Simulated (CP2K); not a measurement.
# Inner-shell spectrum of fluorocyclopropane

Where do the core excitations of fluorocyclopropane lie (C K and F K edges), and which settings decide that?

Main program and level: CP2K 2026.2; linear-response TDDFT with core-valence separation, all-electron GAPW.

## (1) The structure

Bond lengths: F1–C2 1.382 Å, C2–C3 1.495 Å, C2–C4 1.495 Å, C3–C4 1.505 Å, C2–H5 1.079 Å, C3–H6 1.083 Å, C3–H7 1.083 Å, C4–H8 1.083 Å, C4–H9 1.083 Å. Angles: F1–C2–C3 117.2°, F1–C2–C4 117.2°, F1–C2–H5 111.7°, C3–C2–C4 60.4°, C3–C2–H5 120.8°, C4–C2–H5 120.8°, C2–C3–C4 59.8°, C2–C3–H6 117.8°, C2–C3–H7 117.4°, C4–C3–H6 118.1°, C4–C3–H7 118.1°, H6–C3–H7 114.8°, C2–C4–C3 59.8°, C2–C4–H8 117.4°.

## (2) Geometry

The start structure is a rough guess, built from the bonding pattern.

Input file run.inp:

```
&GLOBAL
  PROJECT mol
  RUN_TYPE GEO_OPT
  PRINT_LEVEL LOW
  PREFERRED_DIAG_LIBRARY SCALAPACK
&END GLOBAL
&MOTION
  &GEO_OPT
    OPTIMIZER BFGS
    MAX_ITER 60
    MAX_FORCE 6.0E-4
    MAX_DR 6.0E-3
    RMS_DR 3.0E-3
  &END GEO_OPT
&END MOTION
&FORCE_EVAL
  &DFT
    BASIS_SET_FILE_NAME BASIS_MOLOPT_UZH
    POTENTIAL_FILE_NAME POTENTIAL_UZH
    CHARGE 0
    &MGRID
      CUTOFF 320
      REL_CUTOFF 40
    &END MGRID
    &SCF
      EPS_SCF 1.0E-6
      MAX_SCF 60
    &END SCF
    &XC
      &XC_FUNCTIONAL PBE
      &END XC_FUNCTIONAL
    &END XC
  &END DFT
  &SUBSYS
    &CELL
      ABC 10 10 10
      PERIODIC XYZ
    &END CELL
    &TOPOLOGY
      &CENTER_COORDINATES
      &END CENTER_COORDINATES
    &END TOPOLOGY
    &COORD
      F     1.459200   -0.324100   -1.230000
      C     0.830600   -0.087600   -0.022400
      C    -0.525700   -0.686100    0.171100
      C    -0.375100    0.796200   -0.040800
      H     1.536500   -0.042800    0.792100
      H    -0.787000   -1.036400    1.161600
      H    -0.928400   -1.279100   -0.640900
      H    -0.675800    1.207900   -0.996500
      H    -0.534300    1.451900    0.805800
    &END COORD
    &KIND F
      BASIS_SET TZV2P-MOLOPT-PBE-GTH-q7
      POTENTIAL GTH-PBE-q7
    &END KIND
    &KIND C
      BASIS_SET TZV2P-MOLOPT-PBE-GTH-q4
      POTENTIAL GTH-PBE-q4
    &END KIND
    &KIND H
      BASIS_SET TZV2P-MOLOPT-PBE-GTH-q1
      POTENTIAL GTH-PBE-q1
    &END KIND
  &END SUBSYS
&END FORCE_EVAL
```

Command:

```bash
OMP_NUM_THREADS=2 cp2k.psmp -i run.inp -o run.out
```

Numbers of over 12 decimals in the logs are rounded to 6 here.

Log:

```text
 [... set-up and first SCF ...]
    13 DIIS/Diag.  0.13E-05    0.4     0.00000051       -44.2424259555 -2.02E-12
  *** SCF run converged in    13 steps ***
  Electronic density on regular grids:        -24.0000018264       -0.0000018264
  Core density on regular grids:               23.9999999986       -0.0000000014
  Total charge density on r-space grids:       -0.0000018278
  Total charge density g-space grids:          -0.0000018278
  Overlap energy of the core charge distribution:               2.04956e-06
[...]
Total charge density on r-space grids:       -0.0000028777
  Total charge density g-space grids:          -0.0000028777
  Overlap energy of the core charge distribution:               1.69787e-06
  Self energy of the core charge distribution:               -111.379945
  Core Hamiltonian energy:                                     33.142944
  Hartree energy:                                              45.676648
  Exchange-correlation energy:                                -11.683051
  Total energy:                                               -44.243402
 ENERGY| Total FORCE_EVAL ( QS ) energy [hartree]            -44.243402
```

It took 71 s on 2 threads of Arm Neoverse V1, shared host; peak memory 0.6 GiB.

The optimisation converged. Bond lengths (Å): F1–C2 1.397, C2–C3 1.495, C2–C4 1.496, C3–C4 1.527, C–H 1.089 to 1.090.

## (3) C K edge, PBEh(45%), aug-cc-pVDZ

One atom of each bonding pattern is excited: C2 (bonded to 2 C, F and H) and C3 (bonded to 2 C and 2 H), counted 2 times.

Input file run.inp:

```
&GLOBAL
  PROJECT mol
  RUN_TYPE ENERGY
  PRINT_LEVEL LOW
  PREFERRED_DIAG_LIBRARY SCALAPACK
&END GLOBAL
&FORCE_EVAL
  &DFT
    BASIS_SET_FILE_NAME EMSL_BASIS_SETS
    POTENTIAL_FILE_NAME POTENTIAL
    AUTO_BASIS RI_XAS MEDIUM
    CHARGE 0
    &MGRID
      CUTOFF 300
      REL_CUTOFF 50
      NGRIDS 5
    &END MGRID
    &QS
      METHOD GAPW
    &END QS
    &POISSON
      PERIODIC NONE
      PSOLVER WAVELET
    &END POISSON
    &SCF
      SCF_GUESS ATOMIC
      EPS_SCF 1.0E-07
      MAX_SCF 60
    &END SCF
    &XC
      &XC_FUNCTIONAL
        &HYB_GGA_XC_PBEH
          _BETA 0.45
        &END HYB_GGA_XC_PBEH
      &END XC_FUNCTIONAL
      &HF
        FRACTION 0.45
        &MEMORY
          MAX_MEMORY 4800
        &END MEMORY
      &END HF
    &END XC
    &XAS_TDP
      &DONOR_STATES
        DEFINE_EXCITED BY_INDEX
        ATOM_LIST 2 3
        STATE_TYPES 1s 1s
        N_SEARCH 4
        LOCALIZE
      &END DONOR_STATES
      TAMM_DANCOFF T
      N_EXCITED 30
      GRID C 150 200
      &KERNEL
        RI_REGION 3
        &XC_FUNCTIONAL
          &HYB_GGA_XC_PBEH
            _BETA 0.45
          &END HYB_GGA_XC_PBEH
        &END XC_FUNCTIONAL
        &EXACT_EXCHANGE
          FRACTION 0.45
        &END EXACT_EXCHANGE
      &END KERNEL
    &END XAS_TDP
    &LOCALIZE
    &END LOCALIZE
  &END DFT
  &SUBSYS
    &CELL
      ABC 11 11 11
      PERIODIC NONE
    &END CELL
    &TOPOLOGY
      &CENTER_COORDINATES
      &END CENTER_COORDINATES
    &END TOPOLOGY
    &COORD
      F     1.469118   -0.337689   -1.222984
      C     0.821534   -0.090978   -0.009681
      C    -0.534311   -0.691737    0.180070
      C    -0.371939    0.810313   -0.042809
      H     1.538645   -0.048993    0.810308
      H    -0.804516   -1.059156    1.168999
      H    -0.929341   -1.269853   -0.653610
      H    -0.659215    1.193956   -1.020193
      H    -0.529976    1.494137    0.789901
    &END COORD
    &KIND F
      BASIS_SET aug-cc-pVDZ
      POTENTIAL ALL
    &END KIND
    &KIND C
      BASIS_SET aug-cc-pVDZ
      POTENTIAL ALL
    &END KIND
    &KIND H
      BASIS_SET aug-cc-pVDZ
      POTENTIAL ALL
    &END KIND
  &END SUBSYS
&END FORCE_EVAL
```

Log:

```text
[banner, memory and clock lines left out]
 [... set-up lines ...]
 [... banner ...]
 TOTAL NUMBERS AND MAXIMUM NUMBERS
  Total number of            - Atomic kinds:                                   3
                             - Atoms:                                          9
                             - Shell sets:                                    57
                             - Shells:                                        61
                             - Primitive Cartesian functions:                103
                             - Cartesian basis functions:                    145
                             - Spherical basis functions:                    137
  Maximum angular momentum of the orbital basis functions:                     2
 SCF PARAMETERS         Density guess:                                    ATOMIC
                        max_scf:                                              60
                        max_scf_history:                                       0
                        max_diis:                                              4
                        eps_scf:                                        1.00E-07
                        eps_scf_history:                                0.00E+00
                        eps_diis:                                       1.00E-01
                        eps_eigval:                                     1.00E-05
                        level_shift [a.u.]:                             0.000000
                        Mixing method:                           DIRECT_P_MIXING
                        No outer SCF
 Extrapolation method: initial_guess
 Number of electrons:                                                         32
 Number of occupied orbitals:                                                 16
 Number of molecular orbitals:                                                16
 Number of orbital functions:                                                137
 Number of independent orbital functions:                                    137
 SCF WAVEFUNCTION OPTIMIZATION
  Step     Update method      Time    Convergence         Total energy    Change
     1 P_Mix/Diag. 0.40E+00    6.7     0.37360087      -217.9281281411 -2.18E+02
     2 P_Mix/Diag. 0.40E+00    1.5     0.26881517      -217.3860234673  5.42E-01
     3 P_Mix/Diag. 0.40E+00    1.5     0.18568818      -217.1508600146  2.35E-01
     4 P_Mix/Diag. 0.40E+00    1.5     0.12634914      -217.0444296789  1.06E-01
     5 P_Mix/Diag. 0.40E+00    1.5     0.08551490      -216.9934347114  5.10E-02
     6 DIIS/Diag.  0.50E-02    1.5     0.06974271      -216.9675978054  2.58E-02
     7 DIIS/Diag.  0.51E-03    1.5     0.00185257      -216.9358870446  3.17E-02
     8 DIIS/Diag.  0.45E-03    1.5     0.00063401      -216.9358874004 -3.56E-07
     9 DIIS/Diag.  0.62E-04    1.5     0.00008360      -216.9358875499 -1.50E-07
    10 DIIS/Diag.  0.33E-04    1.5     0.00002394      -216.9358875547 -4.80E-09
    11 DIIS/Diag.  0.10E-04    1.5     0.00000438      -216.9358875555 -8.18E-10
    12 DIIS/Diag.  0.84E-05    1.5     0.00000225      -216.9358875555 -1.25E-11
    13 DIIS/Diag.  0.75E-06    1.5     0.00000031      -216.9358875555 -1.70E-11
    14 DIIS/Diag.  0.13E-06    1.5     0.00000007      -216.9358875555 -8.53E-14
  *** SCF run converged in    14 steps ***
  Electronic density on regular grids:        -23.3041171001        8.6958828999
  Core density on regular grids:               32.0000000000       -0.0000000000
  Hard and soft densities (Lebedev):         -152.8471266052     -144.1512445192
  Total Rho_soft + Rho1_hard - Rho1_soft      -31.9999991861
  Total charge density (r-space):               0.0000008139
  Total Rho_soft + Rho0_soft (g-space):         0.0000006834
  Overlap energy of the core charge distribution:               4.81436e-06
  Self energy of the core charge distribution:               -198.953999
  Core Hamiltonian energy:                                    -24.289862
  Hartree energy:                                              58.324997
  Exchange-correlation energy:                                 -6.318189
  Hartree-Fock Exchange energy:                               -12.314704
  GAPW| Exc from hard and soft atomic rho1:                    -9.745731
  GAPW| local Eh = 1 center integrals:                        -23.638403
  Total energy:                                              -216.935888
  !===========================================================================!
  !                              XAS TDP                                      !
  !    Starting TDDFPT driven X-rays absorption spectroscopy calculations     !
  !===========================================================================!
  # Create and initialize the XAS_TDP environment
 LOCALIZE| The spread relative to a set of orbitals is computed
 LOCALIZE| Orbitals to be localized: Those with index between          1 and        4
 LOCALIZE| Spread defined by the Berry phase operator
 LOCALIZE| Optimal unitary transformation generated by Jacobi algorithm
  XAS_TDP| Reference calculation: Restricted Closed-Shell Kohn-Sham
  XAS_TDP| Tamm-Dancoff Approximation (TDA): On
  XAS_TDP| Transition Dipole Representation: VELOCITY
  XAS_TDP| EPS_PGF_XAS: 1.0E-05 (= EPS_PGF_ORB)
  XAS_TDP| EPS_FILTER: 1.0E-10
  XAS_TDP| Radial Grid(s) Info: Kind,  na,  nr
                                   C, 150, 200
  XAS_TDP| RI Region's Radius:  3.00 Ang
  XAS_TDP| XC Kernel Functional(s) used for the kernel:
 [... set-up lines ...]
  XAS_TDP| Exact Exchange Kernel: Yes
  EXACT_EXCHANGE| Scale: 0.450
  EXACT_EXCHANGE| Potential : Coulomb
  EXACT_EXCHANGE| EPS_SCREENING: 1.0E-08
  XAS_TDP| Overlap matrix occupation:  1.00
  # Localizing core orbitals for better identification
    Spread Functional     sum_in -w_i ln(|z_in|^2)    sum_in w_i(1-|z_in|^2)
                          sum_in w_i(1-|z_in|^2)/n
    Initial Spread (Berry) :                 4.4531847299        4.0994806851
                                             1.0248701713
    Localization by iterative Jacobi rotation
    Localization  for spin   1 converged in      2 iterations
    Spread Functional     sum_in -w_i ln(|z_in|^2)    sum_in w_i(1-|z_in|^2)
                          sum_in w_i(1-|z_in|^2)/n
    Total Spread (Berry) :                   0.3370050698        0.3365365747
                                             0.0841341437
  # Diagonalize localized MOs wrt the KS matrix in the subspace of each excited
    atom for better donor state identification.
  # Assign the relevant subset of the    4  lowest energy MOs to excited atoms
                    Associated    Associated        Distance to   MO spread (Ang^2)
  Spin  MO index    atom index     atom kind    MO center (Ang)   -w_i ln(|z_ij|^2)
     1         2             2             C          1.133E-04           2.754E-02
     1         3             3             C          8.289E-05           2.756E-02
  # Integrating the xc kernel on the atomic grids ...
      Excited atom, natoms in RI_REGION:
                 2                    9
                 3                    9
  # Computing the RI 3-center Coulomb integrals ...
  # Computing the RI 3-center Exchange integrals for batch    1(/   1) of 2 atoms of kind: C
  # Start of calculations for donor state of type 1s for atom   2 of kind C
    The following localized MO(s) have been associated with the donor state(s)
    based on the overlap with the components of a minimal STO basis:
                                             Spin   MO index     overlap(sum)
                                                1          2          0.99251
    The next best overlap for spin 1 is 0.00000 for MO with index    1
    Mulliken population analysis retricted to the associated MO(s) yields:
                                                  Spin  MO index     charge
                                                     1         2      0.992
    Calculations done:
    First singlet XAS excitation energy (eV):                285.419840
  # Start of calculations for donor state of type 1s for atom   3 of kind C
    The following localized MO(s) have been associated with the donor state(s)
    based on the overlap with the components of a minimal STO basis:
                                             Spin   MO index     overlap(sum)
                                                1          3          0.99175
    The next best overlap for spin 1 is 0.00000 for MO with index    1
    Mulliken population analysis retricted to the associated MO(s) yields:
                                                  Spin  MO index     charge
                                                     1         3      0.992
    Calculations done:
    First singlet XAS excitation energy (eV):                284.196296
  !===========================================================================!
  !     End of TDDFPT driven X-rays absorption spectroscopy calculations      !
  !===========================================================================!
 ENERGY| Total FORCE_EVAL ( QS ) energy [hartree]           -216.935888
```

Run time: 35 s. Hardware: 2 threads; peak memory 1.3 GiB.

137 basis functions. The leading line of an atom is its first one with 35 % of the strongest within 2.5 eV of its lowest line over the strength cut. The first lines with a strength over 0.0015, states within 0.01 eV together:

| atom | energy (eV) | states | strength, one atom |
| --- | --- | --- | --- |
| C2 (bonded to 2 C, F and H) | 285.42 | 1 | 0.0488 |
|  | 286.43 | 1 | 0.0115 |
|  | 287.24 | 1 | 0.0017 |
|  | 287.31 | 1 | 0.0457 |
|  | 288.48 | 2 | 0.0107 |
|  | 288.62 | 1 | 0.0054 |
|  | 289.01 | 1 | 0.0032 |
| C3 (bonded to 2 C and 2 H), 2 alike | 284.20 | 1 | 0.0090 |
|  | 284.50 | 1 | 0.0130 |
|  | 284.91 | 1 | 0.0163 |
|  | 285.32 | 1 | 0.0041 |
|  | 285.52 | 1 | 0.0197 |
|  | 285.81 | 1 | 0.0044 |
|  | 286.29 | 1 | 0.0034 |

On this uncorrected scale the thresholds (GW2X ionisation energy less its shift, from the run below) lie at C2 288.2 and C3 286.2 eV; lines above them are discretised continuum.

Broadened with Gaussians of full width 0.5 eV, alike atoms added (oscillator strength per eV; rows of zeros left out):

| E (eV) | sum | C2 | C3 |
| --- | --- | --- | --- |
| 283.75 | 0.004 | 0.000 | 0.004 |
| 284.00 | 0.025 | 0.000 | 0.025 |
| 284.25 | 0.058 | 0.000 | 0.058 |
| 284.50 | 0.071 | 0.000 | 0.071 |
| 284.75 | 0.073 | 0.001 | 0.072 |
| 285.00 | 0.080 | 0.013 | 0.067 |
| 285.25 | 0.132 | 0.067 | 0.065 |
| 285.50 | 0.177 | 0.085 | 0.091 |
| 285.75 | 0.087 | 0.028 | 0.059 |
| 286.00 | 0.028 | 0.005 | 0.023 |
| 286.25 | 0.038 | 0.015 | 0.023 |
| 286.50 | 0.052 | 0.021 | 0.032 |
| 286.75 | 0.053 | 0.010 | 0.044 |
| 287.00 | 0.078 | 0.032 | 0.046 |
| 287.25 | 0.118 | 0.086 | 0.032 |
| 287.50 | 0.089 | 0.060 | 0.030 |
| 287.75 | 0.054 | 0.011 | 0.043 |
| 288.00 | 0.042 | 0.002 | 0.040 |
| 288.25 | 0.039 | 0.013 | 0.026 |
| 288.50 | 0.056 | 0.029 | 0.027 |
| 288.75 | 0.071 | 0.020 | 0.051 |
| 289.00 | 0.072 | 0.010 | 0.062 |
| 289.25 | 0.047 | 0.012 | 0.034 |
| 289.50 | 0.031 | 0.015 | 0.016 |
| 289.75 | 0.046 | 0.010 | 0.036 |
| 290.00 | 0.048 | 0.009 | 0.039 |
| 290.25 | 0.027 | 0.006 | 0.021 |
| 290.50 | 0.036 | 0.006 | 0.030 |
| 290.75 | 0.043 | 0.015 | 0.028 |
| 291.00 | 0.033 | 0.019 | 0.014 |
| 291.25 | 0.032 | 0.018 | 0.014 |
| 291.50 | 0.056 | 0.036 | 0.020 |
| 291.75 | 0.059 | 0.036 | 0.024 |
| 292.00 | 0.025 | 0.017 | 0.008 |
| 292.25 | 0.023 | 0.018 | 0.004 |
| 292.50 | 0.040 | 0.023 | 0.016 |
| 292.75 | 0.054 | 0.021 | 0.033 |
| 293.00 | 0.062 | 0.008 | 0.054 |

## (4) GW2X correction, C K edge

Changed: GW2X switched on. The orbitals of the earlier run with this functional and basis are copied in, so most of the SCF is skipped.

Edit run.inp of step 3 so:

```diff
@@ -25,3 +25,3 @@
     &SCF
-      SCF_GUESS ATOMIC
+      SCF_GUESS RESTART
       EPS_SCF 1.0E-07
@@ -64,2 +64,4 @@
       &END KERNEL
+      &GW2X
+      &END GW2X
     &END XAS_TDP
```

Log:

```text
 [... SCF ...]
 Total energy:                                              -216.935888
 [...]
  # Start of calculations for donor state of type 1s for atom   2 of kind C
    The following localized MO(s) have been associated with the donor state(s)
    based on the overlap with the components of a minimal STO basis:
                                             Spin   MO index     overlap(sum)
                                                1          2          0.99251
    The next best overlap for spin 1 is 0.00000 for MO with index    1
    Mulliken population analysis retricted to the associated MO(s) yields:
                                                  Spin  MO index     charge
                                                     1         2      0.992
    - GW2X correction for donor MO with spin  1 and MO index    2:
                             iteration                convergence (eV)
                                     1                       11.443920
                                     2                        1.374972
                                     3                        0.009525
      Final GW2X shift for this donor MO (eV):   6.247246
    Calculations done:
    First singlet XAS excitation energy (eV):                291.667085
    Ionization potentials for XPS (GW2X):                    294.484647
  # Start of calculations for donor state of type 1s for atom   3 of kind C
    The following localized MO(s) have been associated with the donor state(s)
    based on the overlap with the components of a minimal STO basis:
                                             Spin   MO index     overlap(sum)
                                                1          3          0.99175
    The next best overlap for spin 1 is 0.00000 for MO with index    1
    Mulliken population analysis retricted to the associated MO(s) yields:
                                                  Spin  MO index     charge
                                                     1         3      0.992
    - GW2X correction for donor MO with spin  1 and MO index    3:
                             iteration                convergence (eV)
                                     1                       11.519362
                                     2                        1.459416
                                     3                        0.011100
                                     4                        0.000001
      Final GW2X shift for this donor MO (eV):   6.099554
    Calculations done:
    First singlet XAS excitation energy (eV):                290.295853
    Ionization potentials for XPS (GW2X):                    292.323734
  !===========================================================================!
  !     End of TDDFPT driven X-rays absorption spectroscopy calculations      !
  !===========================================================================!
 ENERGY| Total FORCE_EVAL ( QS ) energy [hartree]           -215.923273
```

Elapsed: 17 s, on 2 threads; peak memory 1.2 GiB; 29 s of CPU time.

The closing ENERGY line (-215.923 Ha) differs from the SCF total energy (-216.936 Ha); it is printed after the GW2X step and isn't used here.

Against PBEh(45%) in aug-cc-pVDZ, the leading lines move by +6.25 eV (C2, to 291.67) and +6.10 eV (C3, to 290.30).

| atom | GW2X shift (eV) | core ionisation energy (eV) | leading line (eV) | term value (eV) |
| --- | --- | --- | --- | --- |
| C2 | 6.25 | 294.48 | 291.67 | 2.81 |
| C3 | 6.10 | 292.32 | 290.30 | 2.02 |

(Part 1 of 2 ends here.)

[Banner, clock and machine lines of the logs are left out without a mark of their own.]

[Logs are printed without paths, hosts, clocks, repeated set-up lines and the standing remarks that a program may print on its own settings, such as how far it seeks lower states.]

[Hosts, paths, dates, database ids (printed as entryN), source tags and the programs' standing remarks are cut or masked in the printed files.]
